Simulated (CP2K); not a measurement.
# NEXAFS of formyloxirane from linear-response TDDFT, part 2 of 3

Wanted: line positions and strengths at the C K edge of formyloxirane.

CP2K 2026.2; core excitations of formyloxirane by linear-response TDDFT with core-valence separation.

So far. Step 2 (Geometry): The optimisation converged. Bond lengths (Å): O1–C2 1.221, C2–C3 1.492, C3–C4 1.486, C3–O5 1.457, C4–O5 1.433, C–H 1.093 to 1.119.

## 4. GW2X correction, C K edge

Level of this step: core excitations by linear-response TDDFT with core-valence separation, all-electron GAPW, PBEh(45%), GW2X correction of the core level (CP2K).

Changed: GW2X switched on. The orbitals of the earlier run with this functional and basis are copied in, so most of the SCF is skipped.

Input file run.inp:

```
&GLOBAL
  PROJECT mol
  RUN_TYPE ENERGY
  PRINT_LEVEL LOW
  PREFERRED_DIAG_LIBRARY SCALAPACK
&END GLOBAL
&FORCE_EVAL
  &DFT
    BASIS_SET_FILE_NAME EMSL_BASIS_SETS
    POTENTIAL_FILE_NAME POTENTIAL
    AUTO_BASIS RI_XAS MEDIUM
    CHARGE 0
    &MGRID
      CUTOFF 300
      REL_CUTOFF 50
      NGRIDS 5
    &END MGRID
    &QS
      METHOD GAPW
    &END QS
    &POISSON
      PERIODIC NONE
      PSOLVER WAVELET
    &END POISSON
    &SCF
      SCF_GUESS RESTART
      EPS_SCF 1.0E-07
      MAX_SCF 60
    &END SCF
    &XC
      &XC_FUNCTIONAL
        &HYB_GGA_XC_PBEH
          _BETA 0.45
        &END HYB_GGA_XC_PBEH
      &END XC_FUNCTIONAL
      &HF
        FRACTION 0.45
        &MEMORY
          MAX_MEMORY 4800
        &END MEMORY
      &END HF
    &END XC
    &XAS_TDP
      &DONOR_STATES
        DEFINE_EXCITED BY_INDEX
        ATOM_LIST 2 3 4
        STATE_TYPES 1s 1s 1s
        N_SEARCH 5
        LOCALIZE
      &END DONOR_STATES
      TAMM_DANCOFF T
      N_EXCITED 30
      GRID C 150 200
      &KERNEL
        RI_REGION 3
        &XC_FUNCTIONAL
          &HYB_GGA_XC_PBEH
            _BETA 0.45
          &END HYB_GGA_XC_PBEH
        &END XC_FUNCTIONAL
        &EXACT_EXCHANGE
          FRACTION 0.45
        &END EXACT_EXCHANGE
      &END KERNEL
      &GW2X
      &END GW2X
    &END XAS_TDP
    &LOCALIZE
    &END LOCALIZE
  &END DFT
  &SUBSYS
    &CELL
      ABC 13 13 13
      PERIODIC NONE
    &END CELL
    &TOPOLOGY
      &CENTER_COORDINATES
      &END CENTER_COORDINATES
    &END TOPOLOGY
    &COORD
      O     2.005004    0.185933   -1.365232
      C     1.311916   -0.044236   -0.386311
      C    -0.052967    0.523309   -0.182172
      C    -1.103111   -0.363575    0.383603
      O    -0.479135    0.630115    1.206700
      H     1.658969   -0.713430    0.440890
      H    -0.345767    1.348850   -0.835497
      H    -2.141788   -0.167596    0.105201
      H    -0.853121   -1.399370    0.632819
    &END COORD
    &KIND O
      BASIS_SET aug-cc-pVDZ
      POTENTIAL ALL
    &END KIND
    &KIND C
      BASIS_SET aug-cc-pVDZ
      POTENTIAL ALL
    &END KIND
    &KIND H
      BASIS_SET aug-cc-pVDZ
      POTENTIAL ALL
    &END KIND
  &END SUBSYS
&END FORCE_EVAL
```

Run with:

```
$ OMP_NUM_THREADS=2 cp2k.psmp -i run.inp -o run.out
```

Numbers of over 12 decimals in the logs are rounded to 6 here.

The program printed:

```text
 [... SCF ...]
 Total energy:                                              -266.858296
 [...]
  # Start of calculations for donor state of type 1s for atom   3 of kind C
    The following localized MO(s) have been associated with the donor state(s)
    based on the overlap with the components of a minimal STO basis:
                                             Spin   MO index     overlap(sum)
                                                1          5          0.98999
    The next best overlap for spin 1 is 0.00000 for MO with index    1
    Mulliken population analysis retricted to the associated MO(s) yields:
                                                  Spin  MO index     charge
                                                     1         5      0.990
    - GW2X correction for donor MO with spin  1 and MO index    5:
                             iteration                convergence (eV)
                                     1                       11.564183
                                     2                        1.400507
                                     3                        0.009892
      Final GW2X shift for this donor MO (eV):   6.117413
    Calculations done:
    First singlet XAS excitation energy (eV):                289.737054
    Ionization potentials for XPS (GW2X):                    294.333349
  # Start of calculations for donor state of type 1s for atom   4 of kind C
    The following localized MO(s) have been associated with the donor state(s)
    based on the overlap with the components of a minimal STO basis:
                                             Spin   MO index     overlap(sum)
                                                1          4          0.99230
    The next best overlap for spin 1 is 0.00000 for MO with index    1
    Mulliken population analysis retricted to the associated MO(s) yields:
                                                  Spin  MO index     charge
                                                     1         4      0.992
    - GW2X correction for donor MO with spin  1 and MO index    4:
                             iteration                convergence (eV)
                                     1                       11.363931
[...]
Final GW2X shift for this donor MO (eV):   6.259578
    Calculations done:
    First singlet XAS excitation energy (eV):                290.377681
    Ionization potentials for XPS (GW2X):                    294.491775
  # Computing the RI 3-center Exchange integrals for batch    2(/   2) of 1 atoms of kind: C
  # Start of calculations for donor state of type 1s for atom   2 of kind C
    The following localized MO(s) have been associated with the donor state(s)
    based on the overlap with the components of a minimal STO basis:
                                             Spin   MO index     overlap(sum)
                                                1          3          0.99507
    The next best overlap for spin 1 is 0.00000 for MO with index    1
    Mulliken population analysis retricted to the associated MO(s) yields:
                                                  Spin  MO index     charge
                                                     1         3      0.995
    - GW2X correction for donor MO with spin  1 and MO index    3:
                             iteration                convergence (eV)
[...]
2                        1.218537
                                     3                        0.007305
      Final GW2X shift for this donor MO (eV):   6.916413
    Calculations done:
    First singlet XAS excitation energy (eV):                288.469878
    Ionization potentials for XPS (GW2X):                    295.908960
  !===========================================================================!
  !     End of TDDFPT driven X-rays absorption spectroscopy calculations      !
  !===========================================================================!
 ENERGY| Total FORCE_EVAL ( QS ) energy [hartree]           -265.614639
```

Wall time 27 s (2 threads of Arm Neoverse V1, shared host); peak memory 1.6 GiB.

The closing ENERGY line (-265.615 Ha) differs from the SCF total energy (-266.858 Ha); it is printed after the GW2X step and isn't used here.

Against PBEh(45%) in aug-cc-pVDZ, the leading lines move by +6.92 eV (C2, to 288.47), +6.12 eV (C3, to 291.87) and +6.26 eV (C4, to 290.38).

```
atom  GW2X shift (eV)  core ionisation energy (eV)  leading line (eV)  term value (eV)
  C2             6.92                       295.91             288.47             7.44
  C3             6.12                       294.33             291.87             2.46
  C4             6.26                       294.49             290.38             4.11
```

## 5. Another functional, C K edge

Changed: functional from PBEh(45%) to PBE.

Input file run.inp:

```
&GLOBAL
  PROJECT mol
  RUN_TYPE ENERGY
  PRINT_LEVEL LOW
  PREFERRED_DIAG_LIBRARY SCALAPACK
&END GLOBAL
&FORCE_EVAL
  &DFT
    BASIS_SET_FILE_NAME EMSL_BASIS_SETS
    POTENTIAL_FILE_NAME POTENTIAL
    AUTO_BASIS RI_XAS MEDIUM
    CHARGE 0
    &MGRID
      CUTOFF 300
      REL_CUTOFF 50
      NGRIDS 5
    &END MGRID
    &QS
      METHOD GAPW
    &END QS
    &POISSON
      PERIODIC NONE
      PSOLVER WAVELET
    &END POISSON
    &SCF
      SCF_GUESS ATOMIC
      EPS_SCF 1.0E-07
      MAX_SCF 60
    &END SCF
    &XC
      &XC_FUNCTIONAL
        &PBE
        &END PBE
      &END XC_FUNCTIONAL
    &END XC
    &XAS_TDP
      &DONOR_STATES
        DEFINE_EXCITED BY_INDEX
        ATOM_LIST 2 3 4
        STATE_TYPES 1s 1s 1s
        N_SEARCH 5
        LOCALIZE
      &END DONOR_STATES
      TAMM_DANCOFF T
      N_EXCITED 30
      GRID C 150 200
      &KERNEL
        RI_REGION 3
        &XC_FUNCTIONAL
          &PBE
          &END PBE
        &END XC_FUNCTIONAL
      &END KERNEL
    &END XAS_TDP
    &LOCALIZE
    &END LOCALIZE
  &END DFT
  &SUBSYS
    &CELL
      ABC 13 13 13
      PERIODIC NONE
    &END CELL
    &TOPOLOGY
      &CENTER_COORDINATES
      &END CENTER_COORDINATES
    &END TOPOLOGY
    &COORD
      O     2.005004    0.185933   -1.365232
      C     1.311916   -0.044236   -0.386311
      C    -0.052967    0.523309   -0.182172
      C    -1.103111   -0.363575    0.383603
      O    -0.479135    0.630115    1.206700
      H     1.658969   -0.713430    0.440890
      H    -0.345767    1.348850   -0.835497
      H    -2.141788   -0.167596    0.105201
      H    -0.853121   -1.399370    0.632819
    &END COORD
    &KIND O
      BASIS_SET aug-cc-pVDZ
      POTENTIAL ALL
    &END KIND
    &KIND C
      BASIS_SET aug-cc-pVDZ
      POTENTIAL ALL
    &END KIND
    &KIND H
      BASIS_SET aug-cc-pVDZ
      POTENTIAL ALL
    &END KIND
  &END SUBSYS
&END FORCE_EVAL
```

The program printed:

```text
 [... SCF ...]
 Total energy:                                              -266.847962
 [...]
  # Start of calculations for donor state of type 1s for atom   3 of kind C
    The following localized MO(s) have been associated with the donor state(s)
    based on the overlap with the components of a minimal STO basis:
                                             Spin   MO index     overlap(sum)
                                                1          5          0.98510
[...]
Mulliken population analysis retricted to the associated MO(s) yields:
                                                  Spin  MO index     charge
                                                     1         3      0.993
    Calculations done:
    First singlet XAS excitation energy (eV):                269.718273
  !===========================================================================!
  !     End of TDDFPT driven X-rays absorption spectroscopy calculations      !
  !===========================================================================!
 ENERGY| Total FORCE_EVAL ( QS ) energy [hartree]           -266.847962
```

The job ended after 58 s (2 threads; peak memory 1.1 GiB; 93 s of CPU time).

Against PBEh(45%) in aug-cc-pVDZ, the leading lines move by -11.83 eV (C2, to 269.72), -14.30 eV (C3, to 271.45) and -15.12 eV (C4, to 269.00); the strength of C2's goes from 0.0671 to 0.0356. The next line of C2 over the strength cut lies 2.20 eV higher, against 5.37.

## 6. Another basis, C K edge

Changed: basis from aug-cc-pVDZ to pc-1.

Input file run.inp:

```
&GLOBAL
  PROJECT mol
  RUN_TYPE ENERGY
  PRINT_LEVEL LOW
  PREFERRED_DIAG_LIBRARY SCALAPACK
&END GLOBAL
&FORCE_EVAL
  &DFT
    BASIS_SET_FILE_NAME EMSL_BASIS_SETS
    POTENTIAL_FILE_NAME POTENTIAL
    AUTO_BASIS RI_XAS MEDIUM
    CHARGE 0
    &MGRID
      CUTOFF 300
      REL_CUTOFF 50
      NGRIDS 5
    &END MGRID
    &QS
      METHOD GAPW
    &END QS
    &POISSON
      PERIODIC NONE
      PSOLVER WAVELET
    &END POISSON
    &SCF
      SCF_GUESS ATOMIC
      EPS_SCF 1.0E-07
      MAX_SCF 60
    &END SCF
    &XC
      &XC_FUNCTIONAL
        &HYB_GGA_XC_PBEH
          _BETA 0.45
        &END HYB_GGA_XC_PBEH
      &END XC_FUNCTIONAL
      &HF
        FRACTION 0.45
        &MEMORY
          MAX_MEMORY 4800
        &END MEMORY
      &END HF
    &END XC
    &XAS_TDP
      &DONOR_STATES
        DEFINE_EXCITED BY_INDEX
        ATOM_LIST 2 3 4
        STATE_TYPES 1s 1s 1s
        N_SEARCH 5
        LOCALIZE
      &END DONOR_STATES
      TAMM_DANCOFF T
      N_EXCITED 30
      GRID C 150 200
      &KERNEL
        RI_REGION 3
        &XC_FUNCTIONAL
          &HYB_GGA_XC_PBEH
            _BETA 0.45
          &END HYB_GGA_XC_PBEH
        &END XC_FUNCTIONAL
        &EXACT_EXCHANGE
          FRACTION 0.45
        &END EXACT_EXCHANGE
      &END KERNEL
    &END XAS_TDP
    &LOCALIZE
    &END LOCALIZE
  &END DFT
  &SUBSYS
    &CELL
      ABC 13 13 13
      PERIODIC NONE
    &END CELL
    &TOPOLOGY
      &CENTER_COORDINATES
      &END CENTER_COORDINATES
    &END TOPOLOGY
    &COORD
      O     2.005004    0.185933   -1.365232
      C     1.311916   -0.044236   -0.386311
      C    -0.052967    0.523309   -0.182172
      C    -1.103111   -0.363575    0.383603
      O    -0.479135    0.630115    1.206700
      H     1.658969   -0.713430    0.440890
      H    -0.345767    1.348850   -0.835497
      H    -2.141788   -0.167596    0.105201
      H    -0.853121   -1.399370    0.632819
    &END COORD
    &KIND O
      BASIS_SET pc-1
      POTENTIAL ALL
    &END KIND
    &KIND C
      BASIS_SET pc-1
      POTENTIAL ALL
    &END KIND
    &KIND H
      BASIS_SET pc-1
      POTENTIAL ALL
    &END KIND
  &END SUBSYS
&END FORCE_EVAL
```

The program printed:

```text
 [... SCF ...]
 Total energy:                                              -266.759730
 [...]
  # Start of calculations for donor state of type 1s for atom   3 of kind C
    The following localized MO(s) have been associated with the donor state(s)
    based on the overlap with the components of a minimal STO basis:
                                             Spin   MO index     overlap(sum)
                                                1          5          0.99763
[...]
Mulliken population analysis retricted to the associated MO(s) yields:
                                                  Spin  MO index     charge
                                                     1         3      1.000
    Calculations done:
    First singlet XAS excitation energy (eV):                281.261450
  !===========================================================================!
  !     End of TDDFPT driven X-rays absorption spectroscopy calculations      !
  !===========================================================================!
 ENERGY| Total FORCE_EVAL ( QS ) energy [hartree]           -266.759730
```

The job ended after 40 s (2 threads; peak memory 1.2 GiB; 64 s of CPU time).

Against PBEh(45%) in aug-cc-pVDZ, the leading lines move by -0.29 eV (C2, to 281.26), -0.15 eV (C3, to 285.60) and -0.30 eV (C4, to 283.82); the strength of C2's goes from 0.0671 to 0.0718. The next line of C2 over the strength cut lies 5.93 eV higher, against 5.37.

```
                       atom  energy (eV)  states  strength, one atom
  C2 (bonded to C, O and H)       281.26       1              0.0718
                                  287.19       1              0.0302
                                  288.55       1              0.0058
                                  288.97       1              0.0036
C3 (bonded to 2 C, O and H)       283.25       1              0.0148
                                  285.60       1              0.0487
                                  286.43       1              0.0362
                                  286.67       1              0.0188
C4 (bonded to C, O and 2 H)       283.82       1              0.0372
                                  285.37       1              0.0252
                                  286.24       1              0.0206
                                  286.57       1              0.0393
```

(Part 2 of 3 ends here.)

[Banner, clock and machine lines of the logs are left out without a mark of their own.]

[Logs are printed without paths, hosts, clocks, repeated set-up lines and the standing remarks that a program may print on its own settings, such as how far it seeks lower states.]

[Hosts, paths, dates, database ids (printed as entryN), source tags and the programs' standing remarks are cut or masked in the printed files.]
